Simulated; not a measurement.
# λ, α²F and ρ(T) of GaMoPd in the AlB2 type, part 3 of 4

Question: is the lattice of GaMoPd in the AlB2 type stable, and if so, what are its coupling constant and resistivity?

DFT PBE, scalar-relativistic, plane waves, PAW; PAW set soft_1.

So far. Step 4 (Relaxing tightly for phonons): The largest force is now zero by symmetry and the largest stress component 0.0016 GPa, small enough for phonons. Step 5 (Lattice stability: q 2×2×2, k 4×4×6): Among the solved wavevectors the lowest mode, translations apart, is 49.5 cm⁻¹, so these are real on this k mesh. The relaxed cell has a = 4.376, c = 2.759 Å (conventional setting).

The structure was built from a prototype and need not be the compound's stable phase.

## (6) Coupling and resistivity: q 2×2×2, k 4×4×6, scattering 8×8×12

The cheapest meshes give a first estimate and the cost of a run.

Contents of input.yaml:

```yaml
crystal:
  lattice:
    - [4.375884209, 0.0, 0.0]
    - [-2.1879421045, 3.7896268891, 0.0]
    - [0.0, 0.0, 2.7594806803]
  atoms:
    - { symbol: Mo, position: [0.0, 0.0, 0.0] }
    - { symbol: Ga, position: [0.3333333333, 0.6666666667, 0.5] }
    - { symbol: Pd, position: [0.6666666667, 0.3333333333, 0.5] }
kpoints:
  mp_grid: { grid: [4, 4, 6] }
hamiltonian:
  xc: pbe
  pseudopotentials: { kind: paw, paw: { folder: soft_1 } }
scf:
  occupations: { method: methfessel_paxton, width: 0.2 }
output:
  eigenvalues: true
phonons:
  method: dfpt
  qmesh: [2, 2, 2]
  temperatures: { t_max: 1000, t_step: 50 }
  qpath:
    path:
      - [[0.0, 0.0, 0.0], [0.5, 0.0, 0.0], [0.33333333, 0.33333333, 0.0], [0.0, 0.0, 0.0], [0.0, 0.0, 0.5], [0.5, 0.0, 0.5], [0.33333333, 0.33333333, 0.5], [0.0, 0.0, 0.5]]
      - [[0.5, 0.0, 0.5], [0.5, 0.0, 0.0]]
      - [[0.33333333, 0.33333333, 0.5], [0.33333333, 0.33333333, 0.0]]
    npoints: 10
  electrical_resistivity:
    mesh: [8, 8, 12]
    temperatures: [20.0, 50.0, 77.0, 100.0, 150.0, 200.0, 300.0, 400.0, 600.0, 800.0]
  superconductivity: { mesh: [8, 8, 12], eliashberg_equations: false }
  electron_occupations: "off"
```

Launch:

```bash
$ dft run input.yaml --threads 4 --pin off --max-ram 12288MiB --backend cpu --events-out ev --progress --plain --runs-dir out
```

Numbers of over 12 decimals in the logs are rounded to 6 here.

What it wrote:

```text
[...]
Crystal: 3 atoms, lattice volume = 45.760 Å³
Basis set: ecut = 420 eV, 915 PW (Γ), exchange–correlation on 60×60×40 points (8 copies of the dense FFT grid, shifted against one another)
Bands: 27, of which v1, the nominal top of the filled ones, is band 23 counted from 1 (22 counted from 0)
Symmetry: 12 space group operations
k-points: 16 of 96 (time reversal used)
[...]
SCF iter   1: F=—  HF=-15718.748182 eV  |F-HF|=—  |Δ(HF+E_count)|=         —  Δρ=2.58e-1  dr2=4.94e1  ethr=3.10e-3  ⟨swp⟩=4.8  Hψ=1481  notcnv=0
[...]
SCF iter  12: F=-15712.217709 eV  HF=-15712.217709 eV  |F-HF|=0.00e0  |Δ(HF+E_count)|=  3.64e-12  S|Δr|=    0.00e0  Δρ=6.02e-8  dr2=1.48e-12  ethr=1.00e-12  ⟨swp⟩=5.7  Hψ=1840  notcnv=0
SCF 1 converged in 12 iterations: F = -15712.217709 eV  dr2 = 1.48e-12
[...]
SCF iter   1: F=—  HF=-15718.748182 eV  |F-HF|=—  |Δ(HF+E_count)|=         —  Δρ=2.58e-1  dr2=4.94e1  ethr=3.10e-3  ⟨swp⟩=4.8  Hψ=1481  notcnv=0
[...]
SCF iter  12: F=-15712.217709 eV  HF=-15712.217709 eV  |F-HF|=0.00e0  |Δ(HF+E_count)|=  3.64e-12  S|Δr|=    0.00e0  Δρ=5.98e-8  dr2=1.46e-12  ethr=1.00e-12  ⟨swp⟩=2.8  Hψ=936  notcnv=0
SCF 2 converged in 12 iterations: F = -15712.217709 eV  dr2 = 1.46e-12
[...]
SCF converged after 12 iterations
[...]
Free energy (F): -15712.217709 eV
[...]
Internal energy: -15712.218111 eV  (E = F + TS)
E sigma→0 (E₀):  -15712.217809 eV
Entropy (-TS):   0.000403 eV (0.134 meV/atom)
Fermi energy:    17.997109 eV
[...]
--- Band table (eV; the first three rows and the last of 16) ---
  k-point 0: bands = [... 19 lower, 15.5279, 15.6408, 15.6408, 19.5346, 19.5346, 20.4391, 22.7058, 22.7058]
  k-point 1: bands = [... 19 lower, 16.1785, 16.5521, 16.5521, 18.6396, 18.6396, 20.7275, 23.6137, 23.8765]
  k-point 2: bands = [... 19 lower, 17.3574, 17.3574, 17.9033, 18.1094, 18.1094, 21.0243, 21.6748, 23.3694]
  k-point 15: bands = [... 19 lower, 15.9234, 16.8282, 16.8960, 18.0048, 18.7877, 20.5670, 21.1292, 21.9732]
[...]
ASR residual: 7.457e-5 → 0.000e0 eV/Å²; symmetrization residual: 4.181e-7 eV/Å²
  ASR residual per site (eV/Å²): 1.88e-5 1.71e-5 7.46e-5
  Γ frequencies (cm⁻¹): 0.00 0.00 0.00 70.03 138.64 167.68 167.68 235.99 235.99
--- Phonons (arbitrary-q DFPT): 4 irreducible q on the 2×2×2 mesh ---
[...]
interpolated dispersion: 93 rows × 9 modes
[...]
--- Electrical resistivity: potentials and phonons of a 2×2×2 supercell ---
  scattering by harmonic phonons alone, with no dipole-dipole term; scattering by other electrons, impurities, surfaces and spin disorder is left out, and so is spin–orbit coupling
  the resistivity is that of a variational response, whose dependence on the energy is improved iteratively
  at the Fermi level of each mesh (of a tensor a third of its trace):
           mesh   spin    states/(eV spin)  plasma energy (eV)         λ      λ_tr    ħω_log (meV)
         8×8×12                     1.9630              4.3081    0.9731    0.9845          12.112
          4×4×6                     2.0754              4.0373    0.9061    0.9658          12.337
  resistivity on the deck's mesh, µΩ·cm:
     T (K)       trace/3  mesh converged            xx            yy            zz    lowest order   relaxation time
     20.00     2.2239e-1              no     2.2306e-1     2.2306e-1     2.2104e-1       4.2541e-1         2.2332e-1
     50.00      4.5667e0              no      4.6058e0      4.6058e0      4.4885e0        5.5117e0          4.3928e0
     77.00      1.0669e1              no      1.0895e1      1.0895e1      1.0218e1        1.1897e1          1.0353e1
    100.00      1.6158e1              no      1.6604e1      1.6604e1      1.5265e1        1.7579e1          1.5775e1
    150.00      2.7889e1              no      2.8822e1      2.8822e1      2.6022e1        2.9857e1          2.7401e1
    200.00      3.9167e1              no      4.0512e1      4.0512e1      3.6479e1        4.1864e1          3.8576e1
    300.00      6.0745e1              no      6.2611e1      6.2611e1      5.7013e1        6.5289e1          5.9946e1
    400.00      8.1568e1              no      8.3551e1      8.3551e1      7.7603e1        8.8286e1          8.0595e1
    600.00      1.2118e2              no      1.2221e2      1.2221e2      1.1912e2        1.3309e2          1.1994e2
    800.00      1.5710e2              no      1.5610e2      1.5610e2      1.5911e2        1.7523e2          1.5564e2
  mean free path at 20 K (of a tensor a third of its trace): 781 nm by what each carries, 430 by the Fermi surface alone
  Hall coefficient in a weak field at 20 K (a third of the trace): 5.179e-11 m³/C (how far it moves between the two finest meshes is not known); by each state's relaxation time: 4.690e-11 m³/C; by a constant relaxation time: -3.832e-12 m³/C
[...]
the resistivity times a path that all electrons share, by the Fermi surface of the deck's mesh alone (a third of the trace): 9.573e-16 Ω·m²
  not converged in the mesh (λ; λ_tr; the resistivity at 20 K by 24.47 %; the resistivity at 50 K by 24.32 %; the resistivity at 77 K by 22.44 %; the resistivity at 100 K by 21.77 %; the resistivity at 150 K by 21.56 %; the resistivity at 200 K by 22.08 %; the resistivity at 300 K by 22.73 %; the resistivity at 400 K by 22.26 %; the resistivity at 600 K by 19.62 %; the resistivity at 800 K by 16.52 %): between neighb [...]
  vibrations of 8 cells: unjudged by the run; compare a larger repeat
  the changes of the potential over all sites missed a rigid shift's by 0.00 % (the site terms' by 0.02 %)
  between the force constants' wavevectors the phonons are obtained by Fourier interpolation alone: phonons.electron_occupations is off
--- Superconductivity: potentials and phonons of a 2×2×2 supercell ---
  pairing by harmonic phonons, in the closed forms alone; spin fluctuations are left out, and so is spin–orbit coupling
           mesh         λ    ħω_log (meV)  μ* declared at (meV)
         8×8×12    0.9731          12.112               14.359
          4×4×6    0.9061          12.337               14.620
  λ by the species' shares of the modes' patterns: Mo 0.4127, Ga 0.2403, Pd 0.3200
  transition temperature on the deck's mesh (K), isotropic and anisotropic, restricted to the Fermi surface (FSR) and over the full bandwidth (FBW), and the last with the density of states resolved in a narrower window:
        μ*   McMillan   Allen–Dynes      iso. FSR      iso. FBW    aniso. FSR    aniso. FBW  narrow window
      0.08     10.322        11.034             -             -             -             -              -
      0.10      9.379         9.966             -             -             -             -              -
      0.12      8.455         8.938             -             -             -             -              -
      0.13      8.002         8.439             -             -             -             -              -
      0.14      7.555         7.951             -             -             -             -              -
      0.16      6.683         7.006             -             -             -             -              -
      0.20      5.043         5.253             -             -             -             -              -
  not judged without the Eliashberg equations: between neighbouring meshes, the two finest first, λ moves by 6.88 %
  vibrations of 8 cells: unjudged by the run; compare a larger repeat
[...]
```

Wall time 30 s (4 threads of AMD EPYC 9R45, shared host); peak memory 0.73 GiB; 1.8 min of CPU time.

This step gave:

```yaml
resistivity_at_300_k: 60.75 μΩ cm, mean of the axes
coupling_constant_lambda: 0.9731
density_of_states_at_the_fermi_level: 1.963 states/eV a spin and cell
log_mean_phonon_energy_omega_log: 12.11 meV
transport_coupling_constant_lambda_tr: 0.876, 0.876, 1.201 (xx, yy, zz)
drude_plasma_energy: 4.051, 4.051, 4.78 eV (xx, yy, zz)
resistivity_times_mean_free_path: 11.13, 11.13, 6.453 × 10⁻¹⁶ Ω m² (xx, yy, zz)
second_moment_phonon_energy_omega: 14.36 meV
```

The Eliashberg function α²F has structure finer than the step of the table below, so its rows give means over 1 meV, whole bins alone (the curve runs from 0.121 to 30.8 meV). Peaks (meV: height): α²F 7.6: 0.681, 10.8: 0.405, 14.6: 0.416, 22.6: 0.310, 26.7: 0.158; α²F tr 7.6: 0.949, 12.0: 0.375, 18.5: 0.438.

Eliashberg function α²F against phonon energy; means over each step:

| phonon energy (meV) | α²F | α²F tr |
| --- | --- | --- |
| 1 | 2.9e-5 | 0 |
| 2 | 3.2e-4 | 1.2e-4 |
| 3 | 0.00170 | 7.4e-4 |
| 4 | 0.00658 | 0.00321 |
| 5 | 0.0161 | 0.00885 |
| 6 | 0.0362 | 0.0227 |
| 7 | 0.167 | 0.174 |
| 8 | 0.610 | 0.805 |
| 9 | 0.615 | 0.607 |
| 10 | 0.385 | 0.320 |
| 11 | 0.355 | 0.295 |
| 12 | 0.251 | 0.270 |
| 13 | 0.167 | 0.143 |
| 14 | 0.313 | 0.228 |
| 15 | 0.382 | 0.306 |
| 16 | 0.346 | 0.311 |
| 17 | 0.346 | 0.346 |
| 18 | 0.353 | 0.384 |
| 19 | 0.358 | 0.389 |
| 20 | 0.305 | 0.310 |
| 21 | 0.269 | 0.297 |
| 22 | 0.231 | 0.267 |
| 23 | 0.203 | 0.231 |
| 24 | 0.0776 | 0.0926 |
| 25 | 0.101 | 0.105 |
| 26 | 0.0911 | 0.123 |
| 27 | 0.123 | 0.141 |
| 28 | 0.105 | 0.101 |
| 29 | 0.121 | 0.139 |
| 30 | 0.0918 | 0.114 |

By its own test the run is not converged in the mesh. λ = 0.973 and 60.8 μΩ cm at 300 K. The run's own test puts 23 % between its two finest meshes on the component of the resistivity at 300 K that moves most, so it is not converged.

## (7) Coupling and resistivity: q 3×3×3, k 6×6×9, scattering 8×8×12

The next rung changes the q mesh, which sets the reach of the force constants and couplings; the k mesh of the density and its response; the phonon self-energy between the q points, now taken in.

input.yaml: that of step 6 with these lines changed.

```diff
@@ -10,3 +10,3 @@
 kpoints:
-  mp_grid: { grid: [4, 4, 6] }
+  mp_grid: { grid: [6, 6, 9] }
 hamiltonian:
@@ -20,3 +20,3 @@
   method: dfpt
-  qmesh: [2, 2, 2]
+  qmesh: [3, 3, 3]
   temperatures: { t_max: 1000, t_step: 50 }
@@ -31,3 +31,2 @@
     temperatures: [20.0, 50.0, 77.0, 100.0, 150.0, 200.0, 300.0, 400.0, 600.0, 800.0]
-  superconductivity: { mesh: [8, 8, 12], eliashberg_equations: false }
-  electron_occupations: "off"
+  superconductivity: { mesh: [8, 8, 12] }
```

What it wrote:

```text
[...]
Crystal: 3 atoms, lattice volume = 45.760 Å³
Basis set: ecut = 420 eV, 915 PW (Γ), exchange–correlation on 60×60×40 points (8 copies of the dense FFT grid, shifted against one another)
Bands: 27, of which v1, the nominal top of the filled ones, is band 23 counted from 1 (22 counted from 0)
Symmetry: 12 space group operations
k-points: 35 of 324 (time reversal used)
[...]
gaps at the Fermi level over the full bandwidth under μ* = 0.1, 2.468 K: 0.881 to 2.008 meV
[...]
not converged in the mesh (λ, the transition temperature): between neighbouring meshes, the two finest first, λ moves by 16.98 % and the anisotropic transition temperature over the full bandwidth at μ* = 0.13 by 27.19 %; converged means that the two finest part by at most 2.00 % and 5.00 %
  vibrations of 27 cells: unjudged by the run; compare a larger repeat
[...]
[key lines of the parts left out:]
SCF converged after 12 iterations
Free energy (F): -15712.222136 eV
Fermi energy:    18.010245 eV
```

Run time: 3.4 min. Hardware: 4 threads; peak memory 5.5 GiB.

This step gave:

| Quantity | Value |
| --- | --- |
| zero point energy | 0.08279 eV/cell |
| highest frequency, solved or plainly interpolated | 246.6 cm⁻¹ |
| Debye temperature (second moment) | 293 K |
| resistivity at 300 K | 61.07 μΩ cm, mean of the axes |
| coupling constant λ | 1.016 |
| density of states at the Fermi level | 1.938 states/eV a spin and cell |
| log mean phonon energy ħω_log | 11.15 meV |
| transport coupling constant λ_tr | 0.9036, 0.9036, 1.126 (xx, yy, zz) |
| Drude plasma energy | 4.083, 4.083, 4.674 eV (xx, yy, zz) |
| resistivity times mean free path | 10.97, 10.97, 6.842 × 10⁻¹⁶ Ω m² (xx, yy, zz) |
| second-moment phonon energy ħω₂ | 13.34 meV |

The Eliashberg function α²F has structure finer than the step of the table below, so its rows give means over 1 meV, whole bins alone (the curve runs from 0.12 to 30.6 meV). Peaks (meV: height): α²F 6.6: 0.451, 7.8: 0.499, 10.4: 0.459, 13.8: 0.403, 16.4: 0.789, 26.5: 0.178; α²F tr 10.4: 0.586, 16.4: 1.02, 19.1: 0.483, 26.5: 0.214.

Table of Eliashberg function α²F by phonon energy; means over each step:

| phonon energy (meV) | α²F | α²F tr |
| --- | --- | --- |
| 1 | 3.9e-5 | 9.1e-6 |
| 2 | 6.0e-4 | 2.3e-4 |
| 3 | 0.00366 | 0.00157 |
| 4 | 0.0113 | 0.00541 |
| 5 | 0.0286 | 0.0153 |
| 6 | 0.167 | 0.111 |
| 7 | 0.412 | 0.255 |
| 8 | 0.449 | 0.289 |
| 9 | 0.390 | 0.321 |
| 10 | 0.391 | 0.445 |
| 11 | 0.365 | 0.455 |
| 12 | 0.298 | 0.331 |
| 13 | 0.374 | 0.352 |
| 14 | 0.356 | 0.344 |
| 15 | 0.324 | 0.355 |
| 16 | 0.506 | 0.619 |
| 17 | 0.504 | 0.617 |
| 18 | 0.337 | 0.396 |
| 19 | 0.313 | 0.383 |
| 20 | 0.162 | 0.188 |
| 21 | 0.160 | 0.198 |
| 22 | 0.0980 | 0.125 |
| 23 | 0.0612 | 0.0713 |
| 24 | 0.0385 | 0.0413 |
| 25 | 0.0251 | 0.0352 |
| 26 | 0.0977 | 0.132 |
| 27 | 0.122 | 0.133 |
| 28 | 0.0865 | 0.0840 |
| 29 | 0.0945 | 0.129 |
| 30 | 0.0763 | 0.0927 |

By its own test the run is not converged in the mesh. λ = 1.02 and 61.1 μΩ cm at 300 K, against 0.973 and 60.8 in the run with q 2×2×2, k 4×4×6, scattering 8×8×12 (+4.4 % and +0.5 %). By the run's own test λ moves by 17 % between its two finest scattering meshes.

## (8) Electron–phonon run: scattering mesh 18×18×20

The next rung changes the scattering mesh, which samples the Fermi surface.

input.yaml: that of step 7 with these lines changed.

```diff
@@ -29,4 +29,4 @@
   electrical_resistivity:
-    mesh: [8, 8, 12]
+    mesh: [18, 18, 20]
     temperatures: [20.0, 50.0, 77.0, 100.0, 150.0, 200.0, 300.0, 400.0, 600.0, 800.0]
-  superconductivity: { mesh: [8, 8, 12] }
+  superconductivity: { mesh: [18, 18, 20] }
```

What it wrote:

```text
[...]
Crystal: 3 atoms, lattice volume = 45.760 Å³
Basis set: ecut = 420 eV, 915 PW (Γ), exchange–correlation on 60×60×40 points (8 copies of the dense FFT grid, shifted against one another)
Bands: 27, of which v1, the nominal top of the filled ones, is band 23 counted from 1 (22 counted from 0)
Symmetry: 12 space group operations
k-points: 35 of 324 (time reversal used)
[...]
0.20      6.495         6.840         6.045         5.929         6.654         6.520          6.516
[...]
not converged in the mesh (the transition temperature): between neighbouring meshes, the two finest first, λ moves by 0.04 % and the anisotropic transition temperature over the full bandwidth at μ* = 0.13 by 7.79 %; converged means that the two finest part by at most 2.00 % and 5.00 %
  vibrations of 27 cells: unjudged by the run; compare a larger repeat
[...]
[key lines of the parts left out:]
SCF converged after 12 iterations
Free energy (F): -15712.222136 eV
Fermi energy:    18.010245 eV
```

The job ended after 4.8 min (4 threads; peak memory 5.5 GiB; 18 min of CPU time).

This step gave:

- resistivity at 300 K: 54.33 μΩ cm, mean of the axes
- coupling constant λ: 1.128
- density of states at the Fermi level: 2.16 states/eV a spin and cell
- log mean phonon energy ħω_log: 11.13 meV
- transport coupling constant λ_tr: 1.003, 1.003, 1.239 (xx, yy, zz)
- Drude plasma energy: 4.297, 4.297, 5.254 eV (xx, yy, zz)
- resistivity times mean free path: 9.77, 9.77, 5.721 × 10⁻¹⁶ Ω m² (xx, yy, zz)
- second-moment phonon energy ħω₂: 13.41 meV

By its own test the run is not converged in the mesh. λ = 1.13 and 54.3 μΩ cm at 300 K, against 1.02 and 61.1 in the run with q 3×3×3, k 6×6×9, scattering 8×8×12 (+11.0 % and -11.0 %). The run's own test puts 28 % between its two finest meshes on the component of the resistivity at 300 K that moves most, more than that change.

(Continued in part 4 of 4.)

[Logs are printed without paths, hosts, clocks, repeated set-up lines and the standing remarks that a program may print on its own settings, such as how far it seeks lower states.]

[Hosts, paths, dates, database ids (printed as entryN), source tags and the programs' standing remarks are cut or masked in the printed files.]
